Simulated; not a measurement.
## I(V) of Mg(0001) / 4.0 Å vacuum / Zr(0001)

Aim: the current through Mg(0001) / 4.0 Å vacuum / Zr(0001) against voltage, with the density solved under bias.

Program: an electronic-structure code. Level of theory: plane-wave DFT, PBE, PAW files; density and current solved under bias between two reservoirs (Landauer), atoms on ideal sites; PAW set soft_1. Results are calculated unless marked as measured.

### 1. Set-up

The cell holds 20 atoms: 10 Mg and 10 Zr. Its edges and angles: a = 3.209 Å, b = 3.209 Å, c = 64.937 Å, α = 90.0°, β = 90.0°, γ = 120.0°. It derives from Mg and Zr. Regions: left lead, 10 atoms (10 Mg); right lead, 10 atoms (10 Zr). Vacuum lies along c.

### 2. Under bias

The density is solved on a 7×7 mesh with one point along the slab's normal, since vacuum closes the cell; the transmission takes a finer 16×16 mesh, because tunnelling weighs small parts of the zone. The current is taken at 300 K, and the energy step of 0.036 eV resolves that Fermi function; the density is filled with the wider smearing of 0.1 eV, which the coarser mesh needs. The outer part of each lead acts as a reservoir. Both signs of the bias are run because the two electrodes differ.

Input file input.yaml:

```yaml
crystal:
  lattice:
    - [3.20927, 0.0, 0.0]
    - [-1.604635, 2.7793093476, 0.0]
    - [0.0, 0.0, 64.9372344885]
  atoms:
    - { symbol: Mg, position: [0.3333333333, 0.6666666667, 0.1077963984] }
    - { symbol: Mg, position: [0.6666666667, 0.3333333333, 0.147914599] }
    - { symbol: Mg, position: [0.3333333333, 0.6666666667, 0.1880327996] }
    - { symbol: Mg, position: [0.6666666667, 0.3333333333, 0.2281510002] }
    - { symbol: Mg, position: [0.3333333333, 0.6666666667, 0.2682692008] }
    - { symbol: Mg, position: [0.6666666667, 0.3333333333, 0.3083874014] }
    - { symbol: Mg, position: [0.3333333333, 0.6666666667, 0.348505602] }
    - { symbol: Mg, position: [0.6666666667, 0.3333333333, 0.3886238026] }
    - { symbol: Mg, position: [0.3333333333, 0.6666666667, 0.4287420032] }
    - { symbol: Mg, position: [0.6666666667, 0.3333333333, 0.4688602039] }
    - { symbol: Zr, position: [0.6666666667, 0.3333333333, 0.5304581458] }
    - { symbol: Zr, position: [0.3333333333, 0.6666666667, 0.5706520853] }
    - { symbol: Zr, position: [0.6666666667, 0.3333333333, 0.6108460249] }
    - { symbol: Zr, position: [0.3333333333, 0.6666666667, 0.6510399644] }
    - { symbol: Zr, position: [0.6666666667, 0.3333333333, 0.6912339039] }
    - { symbol: Zr, position: [0.3333333333, 0.6666666667, 0.7314278435] }
    - { symbol: Zr, position: [0.6666666667, 0.3333333333, 0.771621783] }
    - { symbol: Zr, position: [0.3333333333, 0.6666666667, 0.8118157225] }
    - { symbol: Zr, position: [0.6666666667, 0.3333333333, 0.8520096621] }
    - { symbol: Zr, position: [0.3333333333, 0.6666666667, 0.8922036016] }
kpoints:
  mp_grid: { grid: [7, 7, 1] }
hamiltonian:
  xc: pbe
  pseudopotentials: { kind: paw, paw: { folder: soft_1 } }
scf:
  occupations: { method: fermi_dirac, width: 0.1 }
  max_iter: 80
output:
  current_voltage:
    leads: [[4, 6], [14, 16]]
    bias: [0.3, -0.3, 0.6, -0.6]
    kmesh: [16, 16]
    de: 0.036
    electrode_ends: [9, 10]
  write_potential: true
  write_density: true
  volumetric_format: npy
  elf: true
```

Started as:

```bash
dft run input.yaml --threads 4 --pin off --max-ram 15360MiB --backend cpu --events-out ev --progress --plain --runs-dir out
```

Numbers of over 12 decimals in the logs are rounded to 6 here.

The log of the run:

```text
Engine: dft, aarch64-unknown-linux-gnu
Pseudopotentials: kind: paw
Pseudopotential: Mg, paw, valence charge 10, recommended cutoff 420 eV (normal), soft_1/Mg.paw
Pseudopotential: Zr, paw, valence charge 12, recommended cutoff 420 eV (normal), soft_1/Zr.paw
Functional definition: PBE
  parameter kappa = 0.804
  parameter beta = 0.066725
  exchange = pbe_x(kappa = kappa, mu = beta*pi^2/3)
  correlation = pbe_c(beta = beta)
Crystal: 20 atoms, lattice volume = 579.211 Å³
Basis set: ecut = 420 eV, 11497 PW (Γ)
Bands: 132, of which v1, the nominal top of the filled ones, is band 110 counted from 1 (109 counted from 0)
Symmetry: 6 space group operations
Space group: P3m1 (ITA 156), of the structure as read, at distance tolerance 8.3e-5 Å
k-points: 8 of 49 (time reversal used)
Non-local potential: Mg, projectors of the file, l = 0: 3, l = 1: 2, l = 2: 1
Non-local potential: Zr, projectors of the file, l = 0: 3, l = 1: 2, l = 2: 2, l = 3: 1
PAW form: soft (Blöchl's): semilocal exchange-correlation on the pseudo side does not see the compensation charge
PAW one-centre angular grid: Mg, 110 points (default); XC on 64 Gauss nodes
PAW one-centre angular grid: Zr, 590 points (default); XC on 64 Gauss nodes
Initial density: superposition of atomic densities (neutral atoms: chi_scale 0, normalization atom)
Initial wavefunctions: pseudopotential atomic-orbital guess
Functional: x = pbe(κ = 0.804, μ = 0.219515), c = pbe(β = 0.066725)
SCF iter   1: F=—  HF=-61091.571338 eV  |F-HF|=—  |Δ(HF+E_count)|=         —  Δρ=4.41e-2  dr2=7.69e3  ethr=3.10e-3  ⟨swp⟩=9.5  Hψ=4746  notcnv=0
preconditioner: auto → LDOS  [metal: Δε(μ)=0.018 eV  Ē_g=3.261 eV  σ=0.100 eV  W_gap=0.04  n_scr=112 (ndim 8)  ℏωp=12.0 eV  f_vac=0.156  D(μ)=18.44/eV (n_scr^D=150)  β→1.0]
SCF iter   2: F=—  HF=-61076.857813 eV  |F-HF|=—  |Δ(HF+E_count)|=    1.47e1  Δρ=1.78e-2  dr2=3.12e2  ethr=3.10e-3  ⟨swp⟩=11.8  Hψ=4534  notcnv=0  defer=12
SCF iter   3: F=—  HF=-61074.906144 eV  |F-HF|=—  |Δ(HF+E_count)|=    1.95e0  Δρ=5.61e-3  dr2=8.81e0  ethr=3.10e-3  ⟨swp⟩=5.8  Hψ=2034  notcnv=0
SCF iter   4: F=—  HF=-61074.799139 eV  |F-HF|=—  |Δ(HF+E_count)|=   1.07e-1  Δρ=2.12e-3  dr2=3.45e-1  ethr=3.10e-3  ⟨swp⟩=2.1  Hψ=1217  notcnv=0
SCF iter   5: F=—  HF=-61074.797920 eV  |F-HF|=—  |Δ(HF+E_count)|=   1.22e-3  Δρ=7.49e-4  dr2=1.40e-2  ethr=1.57e-4  ⟨swp⟩=5.4  Hψ=1836  notcnv=0  defer=1
SCF iter   6: F=—  HF=-61074.797599 eV  |F-HF|=—  |Δ(HF+E_count)|=   3.21e-4  Δρ=1.93e-4  dr2=1.51e-3  ethr=6.35e-6  ⟨swp⟩=3.2  Hψ=1658  notcnv=0  defer=1
SCF iter   7: F=—  HF=-61074.797649 eV  |F-HF|=—  |Δ(HF+E_count)|=   4.98e-5  Δρ=8.71e-5  dr2=1.80e-4  ethr=6.85e-7  ⟨swp⟩=2.8  Hψ=1567  notcnv=0
SCF iter   8: F=—  HF=-61074.797638 eV  |F-HF|=—  |Δ(HF+E_count)|=   1.12e-5  Δρ=3.05e-5  dr2=3.71e-5  ethr=8.17e-8  ⟨swp⟩=2.8  Hψ=1594  notcnv=0
SCF iter   9: F=—  HF=-61074.797355 eV  |F-HF|=—  |Δ(HF+E_count)|=   2.83e-4  Δρ=1.64e-5  dr2=1.00e-5  ethr=1.69e-8  ⟨swp⟩=2.2  Hψ=1487  notcnv=0
SCF iter  10: F=—  HF=-61074.797355 eV  |F-HF|=—  |Δ(HF+E_count)|=   1.60e-7  Δρ=5.56e-6  dr2=1.23e-6  ethr=4.56e-9  ⟨swp⟩=2.2  Hψ=1402  notcnv=0
SCF iter  11: F=-61074.797356 eV  HF=-61074.797356 eV  |F-HF|=4.59e-8  |Δ(HF+E_count)|=   4.86e-8  Δρ=1.68e-6  dr2=7.89e-8  ethr=4.55e-11  ⟨swp⟩=21.8  Hψ=5278  notcnv=0
SCF 1 converged in 11 iterations: F = -61074.797356 eV  dr2 = 7.89e-8
  greatest PAW one-centre occupation: 1.000 electrons in one spin orbital (limit 2), on the Mg atom at site 1 (counted from 0), in its partial waves of l = 0
bias +0 V, iteration  1: dr2 1.73e-1 eV, mean Fermi level 7.1202 eV
bias +0 V, iteration  2: dr2 7.69e-4 eV, mean Fermi level 7.1247 eV
bias +0 V, iteration  3: dr2 1.46e-4 eV, mean Fermi level 7.1256 eV
bias +0 V, iteration  4: dr2 5.01e-6 eV, mean Fermi level 7.1257 eV
bias +0 V, iteration  5: dr2 6.18e-7 eV, mean Fermi level 7.1258 eV
bias +0 V, iteration  6: dr2 5.35e-8 eV, mean Fermi level 7.1258 eV
bias +0.3 V, iteration  1: dr2 5.29e1 eV, mean Fermi level 7.1628 eV
bias +0.3 V, iteration  2: dr2 3.82e0 eV, mean Fermi level 7.1327 eV
bias +0.3 V, iteration  3: dr2 2.96e-2 eV, mean Fermi level 7.1192 eV
bias +0.3 V, iteration  4: dr2 2.30e-4 eV, mean Fermi level 7.1178 eV
bias +0.3 V, iteration  5: dr2 2.76e-5 eV, mean Fermi level 7.1176 eV
bias +0.3 V, iteration  6: dr2 1.77e-5 eV, mean Fermi level 7.1177 eV
bias +0.3 V, iteration  7: dr2 5.62e-7 eV, mean Fermi level 7.1176 eV
bias +0.3 V, iteration  8: dr2 3.51e-8 eV, mean Fermi level 7.1176 eV
bias -0.3 V, iteration  1: dr2 2.44e-1 eV, mean Fermi level 7.1287 eV
bias -0.3 V, iteration  2: dr2 1.74e-3 eV, mean Fermi level 7.1329 eV
bias -0.3 V, iteration  3: dr2 8.20e-5 eV, mean Fermi level 7.1330 eV
bias -0.3 V, iteration  4: dr2 4.00e-5 eV, mean Fermi level 7.1329 eV
bias -0.3 V, iteration  5: dr2 2.87e-6 eV, mean Fermi level 7.1330 eV
bias -0.3 V, iteration  6: dr2 2.26e-7 eV, mean Fermi level 7.1331 eV
bias -0.3 V, iteration  7: dr2 6.02e-9 eV, mean Fermi level 7.1331 eV
bias +0.6 V, iteration  1: dr2 5.12e-1 eV, mean Fermi level 7.1040 eV
bias +0.6 V, iteration  2: dr2 1.20e-1 eV, mean Fermi level 7.1071 eV
bias +0.6 V, iteration  3: dr2 1.27e-2 eV, mean Fermi level 7.1099 eV
bias +0.6 V, iteration  4: dr2 4.53e-4 eV, mean Fermi level 7.1102 eV
bias +0.6 V, iteration  5: dr2 5.41e-4 eV, mean Fermi level 7.1095 eV
bias +0.6 V, iteration  6: dr2 3.28e-5 eV, mean Fermi level 7.1098 eV
bias +0.6 V, iteration  7: dr2 3.70e-6 eV, mean Fermi level 7.1099 eV
bias +0.6 V, iteration  8: dr2 2.93e-7 eV, mean Fermi level 7.1099 eV
bias +0.6 V, iteration  9: dr2 1.46e-8 eV, mean Fermi level 7.1099 eV
bias -0.6 V, iteration  1: dr2 1.89e0 eV, mean Fermi level 7.1225 eV
bias -0.6 V, iteration  2: dr2 5.58e-2 eV, mean Fermi level 7.1333 eV
bias -0.6 V, iteration  3: dr2 9.73e-3 eV, mean Fermi level 7.1341 eV
bias -0.6 V, iteration  4: dr2 1.23e-3 eV, mean Fermi level 7.1345 eV
bias -0.6 V, iteration  5: dr2 2.27e-4 eV, mean Fermi level 7.1345 eV
bias -0.6 V, iteration  6: dr2 2.34e-5 eV, mean Fermi level 7.1345 eV
bias -0.6 V, iteration  7: dr2 1.98e-6 eV, mean Fermi level 7.1345 eV
bias -0.6 V, iteration  8: dr2 1.79e-7 eV, mean Fermi level 7.1345 eV
bias -0.6 V, iteration  9: dr2 2.63e-8 eV, mean Fermi level 7.1345 eV
transmission: 117 of 1170 steps passed
transmission: 234 of 1170 steps passed
[...]
transmission: 1200 of 1200 steps passed
WARN: The output density's exchange-correlation potential varies sharply where the density is thin. Do not read a vacuum level from v_tot or v_xc, or from such a field of the output density. On a cell that repeats whose density bears no net charge and no dipole along the vacuum's axis use v_es (v_loc + v_h of the components); under efield.dipole_correction with no amplitude use v_es + v_field, which holds any externa [...]
SCF converged after 11 iterations
Free energy (F): -61074.797356 eV
Harris-Foulkes:  -61074.797356 eV  (|F-HF|=4.59e-8)
Internal energy: -61074.201202 eV  (E = F + TS)
E sigma→0 (E₀):  -61074.499279 eV
Entropy (-TS):   -0.596154 eV (-29.808 meV/atom)
Fermi energy:    7.122485 eV
--- Per-component energies (eV) ---
  E_band       = -5229.263216
  E_kinetic    = 3840.963178
  E_local      = -185055.746790  (includes V_loc(G=0)·N_el)
  E_nonlocal   = 2707.414320
  E_hartree    = 88409.046610
  E_xc         = -1799.713038
  E_vxc        = -2153.780482  (∫ρ·V_xc dr)
  E_paw        = -32653.402452  (= ΣΔE_a)
  E_vpaw       = -1386.258271  (= ΣTr[D̂ρ^β])
  E_aug_tail   = -0.001730  (compensation charges beyond the density's cutoff)
  E_ewald      = 63477.238699
  E_smearing   = -0.596154  (= −TS)
  E_closure    = -0.000000  (closes the sum)
  Σ components = -61074.797356   (vs F -61074.797356, Δ=0.00e0)
--- Band table (eV; the first three rows and the last of 8) ---
  k-point 0: bands = [... 106 lower, 7.3796, 7.5542, 7.6187, 7.7830, 7.8386, 7.9009, 7.9009, 7.9079, ... 18 higher]
  k-point 1: bands = [... 106 lower, 7.0689, 7.1672, 7.1885, 7.2217, 7.2888, 7.3618, 7.4522, 7.5640, ... 18 higher]
  k-point 2: bands = [... 106 lower, 6.6423, 6.6718, 6.6958, 6.9663, 7.0825, 7.3373, 7.4015, 7.4828, ... 18 higher]
  k-point 7: bands = [... 106 lower, 6.9451, 6.9645, 7.0503, 7.1475, 7.2223, 7.2480, 7.2884, 7.3366, ... 18 higher]
--- Current–voltage curve ---
  leads      : [4, 6] from 7.00 to 30.45 and [14, 16] from 34.45 to 57.94 Å, reservoirs outside 21.92 and 42.99
  electrodes : end at 30.45 and 34.45 Å
  density    : 200 bands, filled at a thermal energy of 1.000e-1 eV; current at 300 K
  bias (V)   current (A)   every other point   every other energy   edges, levels   drop (V)   electrons moved   misfit (meV)   iterations
        +0      0.0000e0            0.0000e0             0.0000e0        0.0000e0     +0.000            0.00e0           42.7   6
      +0.3     4.4659e-6           4.3275e-6            4.4754e-6       2.2196e-8     +0.187          -4.80e-4           92.4   8
      -0.3    -3.1306e-6          -2.6088e-6           -3.1292e-6       2.6174e-7     -0.202           6.91e-4           42.7   7
      +0.6     1.0229e-5           1.0429e-5            1.0220e-5       3.0554e-8     +0.382          -1.11e-4          130.4   9
      -0.6    -8.2537e-6          -9.0184e-6           -8.2763e-6       2.0904e-7     -0.405           7.96e-4           67.6   9
  At 0 V the conductance is 1.2994e-5 S, 1.4568e14 S/m².
  At 0.6 V, more electrons lie in bound states, which couple to no lead and are filled by their side, than have moved since 0 V: before a thin film that holds them the field can be low. See output.current_voltage.electrode_ends.
```

Run time: 10 min. Hardware: 4 threads of Arm Neoverse V2, shared host; peak memory 2.8 GiB; 29 min of CPU time.

Numbers from this step:

```yaml
free_energy: -61074.7974 eV
energy_at_zero_smearing: -61074.4993 eV
fermi_energy: 7.122 eV
conductance_at_0_v: 1.46e14 S/m²
conductance_at_0_v_per_cell: 0.1677 G₀
current_at_0p3_v: 4.47e-6 A
voltage_drop_at_0p3_v: 0.1867 V
current_at_minus_0p3_v: -3.13e-6 A
voltage_drop_at_minus_0p3_v: -0.2017 V
current_at_0p6_v: 1.02e-5 A
voltage_drop_at_0p6_v: 0.3818 V
current_at_minus_0p6_v: -8.25e-6 A
voltage_drop_at_minus_0p6_v: -0.4051 V
cell_area: 8.920 Å²
i_v_at_the_lowest_positive_bias_per_cell: 0.1921 G₀
```

Cell area 8.920 Å². Table of current through one cell, I by bias:

```
bias (V)  current through one cell, I (μA)
  -0.600                             -8.25
  -0.300                             -3.13
   0.000                                 0
   0.300                              4.47
   0.600                              10.2
```

Curves for up to five of the biases; the window between the two Fermi levels is ±V/2. The transmission per spin, zone mean by energy, zero at the mean Fermi level; read off at these points:

```
energy (eV)     0 V   0.3 V  -0.3 V   0.6 V  -0.6 V
     -0.576       -       -       -   0.113   0.303
     -0.540       -       -       -  0.0546   0.336
     -0.468       -       -       -  0.0497   0.338
     -0.432       -  0.0531   0.304  0.0475   0.328
     -0.396       -  0.0526   0.227  0.0506   0.327
     -0.360       -  0.0566   0.199  0.0754   0.314
     -0.288   0.141  0.0716   0.191  0.0901   0.243
     -0.252   0.108  0.0988   0.173   0.105   0.226
     -0.216  0.0802   0.111   0.173   0.120   0.230
     -0.144   0.133   0.132  0.0838   0.145   0.192
     -0.108   0.147   0.118  0.0930   0.154   0.187
     -0.072   0.159   0.165   0.113   0.152   0.169
     -0.036   0.170   0.181   0.133   0.163   0.130
      0.000   0.143   0.169   0.143   0.218   0.125
      0.036   0.187   0.178   0.148   0.236   0.128
      0.072   0.195   0.239   0.132   0.297   0.131
      0.108   0.142   0.234   0.138   0.327   0.145
      0.144   0.204   0.307   0.146   0.341   0.161
      0.216   0.297   0.331   0.181   0.306   0.170
      0.252   0.337   0.314   0.218   0.311   0.171
      0.288   0.331   0.340   0.284   0.351   0.177
      0.360       -   0.351   0.339   0.343   0.224
      0.396       -   0.359   0.367   0.349   0.296
      0.432       -   0.382   0.369   0.352   0.331
      0.468       -       -       -   0.359   0.379
      0.540       -       -       -   0.369   0.433
      0.576       -       -       -   0.364   0.402
```

The open channels of the leads at 0 V, zone mean by energy, zero at the Fermi level:

```
energy (eV)  channels left  channels right
     -0.288          0.848           0.457
     -0.252          0.824           0.504
     -0.216          0.871           0.410
     -0.180          0.895           0.480
     -0.144          0.941           0.527
     -0.108          0.941           0.609
     -0.072          0.941           0.656
     -0.036          0.941           0.688
      0.000          0.918           0.664
      0.036           1.06           0.805
      0.072           1.06           0.898
      0.108          0.965           0.805
      0.144          0.941            1.04
      0.180           1.08            1.23
      0.216           1.01            1.20
      0.252           1.01            1.32
      0.288          0.965            1.39
```

Hartree potential energy less that at 0 V, planar mean against z:

```
z (Å)  0.3 V (eV)  -0.3 V (eV)  0.6 V (eV)  -0.6 V (eV)
  0.0     -0.0225       0.0139     -0.0461       0.0244
  2.5      0.0528      -0.0639       0.104       -0.131
  5.0       0.123       -0.134       0.243       -0.275
  7.5       0.141       -0.146       0.281       -0.301
 10.0       0.136       -0.142       0.271       -0.291
 12.5       0.130       -0.138       0.258       -0.284
 15.0       0.121       -0.130       0.241       -0.268
 17.5       0.111       -0.118       0.223       -0.246
 20.0      0.0989       -0.100       0.209       -0.215
 22.5       0.103      -0.0926       0.220       -0.187
 25.0      0.0927      -0.0787       0.204       -0.145
 27.5      0.0896      -0.0766       0.183       -0.120
 30.0      0.0886      -0.0907       0.188       -0.158
 32.5      0.0600      -0.0950      0.0875       -0.191
 35.0     -0.0173       0.0170     -0.0515       0.0595
 37.5     -0.0263       0.0485     -0.0603        0.110
 40.0     -0.0681       0.0850      -0.136        0.173
 42.5     -0.0886        0.105      -0.181        0.208
 45.0      -0.112        0.128      -0.218        0.249
 47.5      -0.132        0.141      -0.258        0.279
 50.0      -0.147        0.149      -0.292        0.294
 52.5      -0.155        0.155      -0.310        0.305
 55.0      -0.157        0.157      -0.314        0.308
 57.5      -0.158        0.157      -0.315        0.309
 60.0      -0.159        0.156      -0.317        0.307
 62.5     -0.0959       0.0896      -0.192        0.175
```

ELF in the ca plane at fractional y = 0.333, with atoms of Mg and Zr within 0.2 Å of it. It is the smooth field of the valence electrons, not physical close to the nuclei.

Ten even steps from '0' (0.06) to '9' (0.77), each cell a mean:
```
10100466544665200001332101588512422123313786
03331167887774023320232005988942676566338979
03122068888774031130132017944962798887349628
02330167777774013310232005988842665556327989
20001466533566300002432101477412322222313675
54345664100256654455433321122233113421332121
67666653000146677776433343222354125531354222
53234664100256653345433321122123213321331121
```
Columns run along c (16.0 Å, from fractional 0.38 to 0.62 of the cell), rows up along a (3.2 Å). Atoms in or near the plane, at fractional coordinates: Mg at (0.39, 0.67), Mg at (0.47, 0.67), Zr at (0.53, 0.67), Zr at (0.61, 0.67).

[end of part 1 of 2]

[Logs are printed without paths, hosts, clocks, repeated set-up lines and the standing remarks that a program may print on its own settings, such as how far it seeks lower states.]

[Hosts, paths, dates, database ids (printed as entryN), source tags and the programs' standing remarks are cut or masked in the printed files.]
